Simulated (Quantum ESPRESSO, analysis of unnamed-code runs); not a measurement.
# V_Si (Si site 2) in SiC (P6_3mc): configuration coordinates (0/−1) (Quantum ESPRESSO), part 2 of 2

How strongly does a change of charge (0/−1) at V_Si (Si site 2) couple to the lattice of SiC (P6_3mc)? Model: a cell of 96 host atoms with 1 Si taken out.

Quantum ESPRESSO 7.5; Quantum ESPRESSO plane-wave DFT, PBE, GBRV 1.5 PBE potentials; two charge states of a defect supercell and the line between their minima.

So far: Set-up; Relaxation at charge 0.

**3. Relaxation at charge −1**

Level of this step: Quantum ESPRESSO plane-wave DFT, PBE, GBRV 1.5 PBE potentials; relaxation of all atoms of a defect supercell at fixed charge in a uniform background (Quantum ESPRESSO).

The state with one electron more starts from the ideal cell with other random displacements.

pw.in reads:

```
&CONTROL
  calculation = 'relax'
  prefix = 'pwscf'
  outdir = './tmp'
  pseudo_dir = './pseudo'
  tprnfor = .true.
  disk_io = 'low'
  nstep = 90
  forc_conv_thr = 0.00047
  etot_conv_thr = 0.0001
/
&SYSTEM
  ibrav = 0
  nat = 95
  ntyp = 2
  ecutwfc = 45
  ecutrho = 360
  nbnd = 200
  occupations = 'smearing'
  smearing = 'fd'
  degauss = 0.00073499
  nspin = 2
  starting_magnetization(1) = 0.125
  starting_magnetization(2) = 0.125
  tot_magnetization = 3
  tot_charge = -1
  nosym = .true.
/
&ELECTRONS
  conv_thr = 1d-07
  electron_maxstep = 100
  mixing_beta = 0.3
/
&IONS
  ion_dynamics = 'bfgs'
/
ATOMIC_SPECIES
Si    28.0850 si_pbe_v1.uspp.F.UPF
C     12.0110 c_pbe_v1.2.uspp.F.UPF
CELL_PARAMETERS angstrom
   9.2789680292    5.3572145587    0.0000000000
  -9.2789680292    5.3572145587    0.0000000000
   0.0000000000    0.0000000000   10.1255594707
ATOMIC_POSITIONS angstrom
Si     0.0050164059   -0.0000833255    5.0842114164
Si    -1.5548233908    2.6727658248    5.0340255412
[... 54 atom lines left out ...]
Si     4.6231967865    6.2485526042    7.5939027709
[... 1 atom line left out ...]
Si     3.0671611618    5.3669869546   10.1078103697
[... 5 atom lines left out ...]
C      3.0654576034    5.3851326005    6.9544925130
[... 21 atom lines left out ...]
C     -0.0063647591    5.3516105038    6.9446483064
[... 1 atom line left out ...]
C      1.5284326305    8.0393556866    6.9614446818
[... 4 atom lines left out ...]
C      1.5495953782    6.2273688392    9.5052625635
C      0.0175420807    8.9438359946    9.5007024276
K_POINTS gamma
```

Command:

```bash
> OMP_NUM_THREADS=1 mpirun -n 4 pw.x -in pw.in > pw.out
```

Log:

```text
[shortened: banners, details of potentials and solvers, and blank lines are left out]
[banner, memory and clock lines left out]
     gamma-point specific algorithms are used
     one sub-group per band group will be used
     bravais-lattice index     =            0
     lattice parameter (alat)  =      20.2473  a.u.
     unit-cell volume          =    6793.3555 (a.u.)^3
     number of atoms/cell      =           95
     number of atomic types    =            2
     number of electrons       =       381.00 (up: 192.00, down: 189.00)
     number of Kohn-Sham states=          200
     kinetic-energy cutoff     =      45.0000  Ry
     charge density cutoff     =     360.0000  Ry
     scf convergence threshold =      1.0E-07
     mixing beta               =       0.3000
     number of iterations used =            8  plain     mixing
     energy convergence thresh.=      1.0E-04
     force convergence thresh. =      4.7E-04
     Exchange-correlation= SLA  PW   PBE  PBE
                           (   1   4   3   4   0   0   0)
     nstep                     =           90
     crystal axes: (cart. coord. in units of alat)
               a(1) = (   0.866025   0.500000   0.000000 )
               a(2) = (  -0.866025   0.500000   0.000000 )
               a(3) = (   0.000000   0.000000   0.945040 )
     PseudoPot. # 1 for Si read from file:
     si_pbe_v1.uspp.F.UPF
     Pseudo is Ultrasoft + core correction, Zval =  4.0
[...]
PseudoPot. # 2 for C  read from file:
     c_pbe_v1.2.uspp.F.UPF
     Pseudo is Ultrasoft + core correction, Zval =  4.0
     atomic species   valence    mass     pseudopotential
[...]
number of bfgs steps    =  10
     energy             old  =   -1002.7264455222 Ry
     energy             new  =   -1002.7264700959 Ry
     CASE: energy            _new < energy            _old
     new trust radius        =       0.0018167267 bohr
[...]
ATOMIC_POSITIONS (angstrom)
Si              -0.0012182867       -0.0036009972        5.0681191528
[...]
Self-consistent Calculation
     iteration #  1     ecut=    45.00 Ry     beta= 0.30
     total energy              =   -1002.72648205 Ry
     estimated scf accuracy    <       0.00000768 Ry
     total magnetization       =     3.00 Bohr mag/cell
[...]
iteration #  7     ecut=    45.00 Ry     beta= 0.30
[...]
k = 0.0000 0.0000 0.0000 ( 17331 PWs)   bands (ev):
    -6.2342  -5.0798  -5.0525  -4.9067  -4.8954  -4.8953  -4.8331  -4.8327
[...]
k = 0.0000 0.0000 0.0000 ( 17331 PWs)   bands (ev):
    -6.2113  -5.0425  -5.0401  -4.8968  -4.8829  -4.8828  -4.7950  -4.7946
[...]
the spin up/dw Fermi energies are    10.8496    9.6222 ev
!    total energy              =   -1002.72648255 Ry
     estimated scf accuracy    <          4.0E-10 Ry
[...]
total magnetization       =     3.00 Bohr mag/cell
     absolute magnetization    =     3.23 Bohr mag/cell
     convergence has been achieved in   7 iterations
     Forces acting on atoms (cartesian axes, Ry/au):
     atom    1 type  1   force =     0.00002496    0.00003649    0.00008496
[...]
Total force =     0.001986     Total SCF correction =     0.000020
[...]
bfgs converged in  12 scf cycles and  11 bfgs steps
[...]
End of BFGS Geometry Optimization
     Final energy             =   -1002.7264825539 Ry
[...]
ATOMIC_POSITIONS (angstrom)
Si              -0.0012182867       -0.0036009972        5.0681191528
```

Relaxation path:

```tsv
step	energy less that of the first step (eV)
0	0.0000
1	-0.9476
2	-1.1724
3	-1.2368
4	-1.2863
5	-1.3092
6	-1.3167
7	-1.3220
8	-1.3234
9	-1.3241
10	-1.3244
11	-1.3246
```

The atoms that moved most (Å):

```tsv
atom	dx	dy	dz	length
C65	0.156	-0.105	-0.048	0.194
C89	0.015	0.147	-0.055	0.158
C87	-0.130	-0.073	-0.038	0.153
C94	-0.007	0.021	0.147	0.149
Si31	-0.040	-0.019	0.011	0.045
C71	0.038	-0.009	0.016	0.042
C44	0.002	0.017	-0.038	0.041
C42	-0.015	0.031	-0.020	0.040
```

Levels next to the filling edge at the end (bands from 1, the run's own zero):

```tsv
spin	band	energy (eV)	filled by count
up	188	8.953	yes
up	189	8.953	yes
up	190	9.422	yes
up	191	9.525	yes
up	192	9.526	yes
up	193	11.351	no
up	194	11.397	no
up	195	11.397	no
up	196	11.629	no
up	197	11.629	no
down	185	8.539	yes
down	186	8.980	yes
down	187	9.043	yes
down	188	9.043	yes
down	189	9.076	yes
down	190	10.494	no
down	191	10.617	no
down	192	10.617	no
down	193	11.371	no
down	194	11.418	no
```

First to last step the energy falls by 1.325 eV; the largest move, 0.19 Å, is that of C65.

**4. Single points along the line**

The straight line between the two minima reduces the change of structure to one coordinate; points past both ends test how harmonic the wells are.

R(λ) = R₀ + λ (R₁ − R₀), centre of mass held: λ = 0 is the minimum of charge −1, λ = 1 that of charge 0. One of the runs, charge 0 at λ = 0:

pw.in reads:

```
&CONTROL
  calculation = 'scf'
  prefix = 'pwscf'
  outdir = './tmp'
  pseudo_dir = './pseudo'
  tprnfor = .true.
  disk_io = 'low'
/
&SYSTEM
  ibrav = 0
  nat = 95
  ntyp = 2
  ecutwfc = 45
  ecutrho = 360
  nbnd = 199
  occupations = 'smearing'
  smearing = 'fd'
  degauss = 0.00073499
  nspin = 2
  starting_magnetization(1) = 0.125
  starting_magnetization(2) = 0.125
  tot_magnetization = 2
  nosym = .true.
/
&ELECTRONS
  conv_thr = 1d-07
  electron_maxstep = 100
  mixing_beta = 0.3
  startingpot = 'file'
  startingwfc = 'file'
/
ATOMIC_SPECIES
Si    28.0850 si_pbe_v1.uspp.F.UPF
C     12.0110 c_pbe_v1.2.uspp.F.UPF
CELL_PARAMETERS angstrom
   9.2789680292    5.3572145587    0.0000000000
  -9.2789680292    5.3572145587    0.0000000000
   0.0000000000    0.0000000000   10.1255594707
ATOMIC_POSITIONS angstrom
Si    -0.0012182867   -0.0036009972    5.0681191528
Si    -1.5481322187    2.6808072713    5.0679960001
[... 54 atom lines left out ...]
Si     4.6225492060    6.2533251507    7.5921744756
[... 1 atom line left out ...]
Si     3.0860230276    5.3579207118   10.1025242636
[... 5 atom lines left out ...]
C      3.2214146734    5.2798645989    6.9067175285
[... 21 atom lines left out ...]
C     -0.1358795327    5.2790392023    6.9065936016
[... 1 atom line left out ...]
C      1.5436312076    8.1865013604    6.9069305445
[... 4 atom lines left out ...]
C      1.5429471631    6.2485724230    9.6523949827
C     -0.0076985687    8.9311046283    9.4972203536
K_POINTS gamma
```

Log:

```text
[shortened: banners, details of potentials and solvers, and blank lines are left out]
[banner, memory and clock lines left out]
     gamma-point specific algorithms are used
     one sub-group per band group will be used
     bravais-lattice index     =            0
     lattice parameter (alat)  =      20.2473  a.u.
     unit-cell volume          =    6793.3555 (a.u.)^3
     number of atoms/cell      =           95
     number of atomic types    =            2
     number of electrons       =       380.00 (up: 191.00, down: 189.00)
     number of Kohn-Sham states=          199
     kinetic-energy cutoff     =      45.0000  Ry
     charge density cutoff     =     360.0000  Ry
     scf convergence threshold =      1.0E-07
     mixing beta               =       0.3000
     number of iterations used =            8  plain     mixing
     Exchange-correlation= SLA  PW   PBE  PBE
                           (   1   4   3   4   0   0   0)
     crystal axes: (cart. coord. in units of alat)
[...]
total energy              =   -1002.68490951 Ry
     estimated scf accuracy    <       2.13365913 Ry
     total magnetization       =     2.00 Bohr mag/cell
[...]
iteration # 15     ecut=    45.00 Ry     beta= 0.30
[...]
k = 0.0000 0.0000 0.0000 ( 17331 PWs)   bands (ev):
    -6.2054  -5.0760  -5.0167  -4.8753  -4.8621  -4.8585  -4.8203  -4.8144
[...]
k = 0.0000 0.0000 0.0000 ( 17331 PWs)   bands (ev):
    -6.1882  -5.0514  -5.0069  -4.8724  -4.8543  -4.8371  -4.8131  -4.7777
[...]
the spin up/dw Fermi energies are     9.5289    9.4050 ev
!    total energy              =   -1003.42990482 Ry
     estimated scf accuracy    <       0.00000007 Ry
[...]
total magnetization       =     2.00 Bohr mag/cell
     absolute magnetization    =     3.19 Bohr mag/cell
     convergence has been achieved in  15 iterations
     Forces acting on atoms (cartesian axes, Ry/au):
     atom    1 type  1   force =    -0.00201370    0.00162458   -0.00358110
[...]
Total force =     0.087889     Total SCF correction =     0.000254
```

Energies over each state's relaxed minimum (eV):

```tsv
λ	Q (amu½ Å)	charge 0	charge −1
-0.5	-0.247	0.1933	0.0230
0	0.000	0.0860	0.0000
0.33	0.163	0.0385	0.0102
0.67	0.331	0.0091	0.0417
1	0.495	0.0000	0.0925
1.5	0.742	0.0227	0.2075
```

**5. Configuration-coordinate diagram**

Each curve is fitted by a parabola E = ½ Ω² Q² through its minimum; S = relaxation energy / ħΩ.

ΔQ = 0.495 amu½ Å, ΔR = 0.108 Å, modal mass 20.9 amu.

```tsv
state	ħΩ (meV)	relaxation energy (eV)	S	largest miss (meV)
charge 0	54.2	0.086	1.59	1.2
charge −1	56.2	0.093	1.65	0.2
```

**6. What came out**

| Quantity | Value |
| --- | --- |
| ΔQ | 0.49 amu½ Å |
| relaxation energy of charge 0 | 0.09 eV |
| relaxation energy of charge minus 1 | 0.09 eV |
| Huang–Rhys factor of charge minus 1 | 1.6 |

In words: The change of charge moves the atoms by ΔQ = 0.49 amu½ Å, and the cell's lattice takes up 0.09 eV (charge 0) and 0.09 eV (charge −1). From the minimum of charge −1 to that of charge 0 the largest moves are 0.03 to 0.04 Å, by 3 C and 2 Si atoms, 2.1 to 3.1 Å from the defect's centre. These are differences at fixed charge from uncorrected cell energies; ions beyond the cell can't answer, so in an ionic host they are too small. A state holds opposite spins on neighbouring atoms (absolute moment well over the net one), so it is no pure spin state, and other spins weren't tried. No level is placed here, since that needs the host's edges and a correction. Limits: one start from small random displacements, which can miss a deeper distorted minimum; one cell of 95 atoms at the zone centre, images 10.1 Å apart; that one point can miss the host's band edges, so a level near an edge may be bound by the sampling alone; PBE makes the gap too small and tends to spread out bound carriers.

[Logs are printed without paths, hosts, clocks, repeated set-up lines and the standing remarks that a program may print on its own settings, such as how far it seeks lower states.]

[Hosts, paths, dates, database ids (printed as entryN), source tags and the programs' standing remarks are cut or masked in the printed files.]
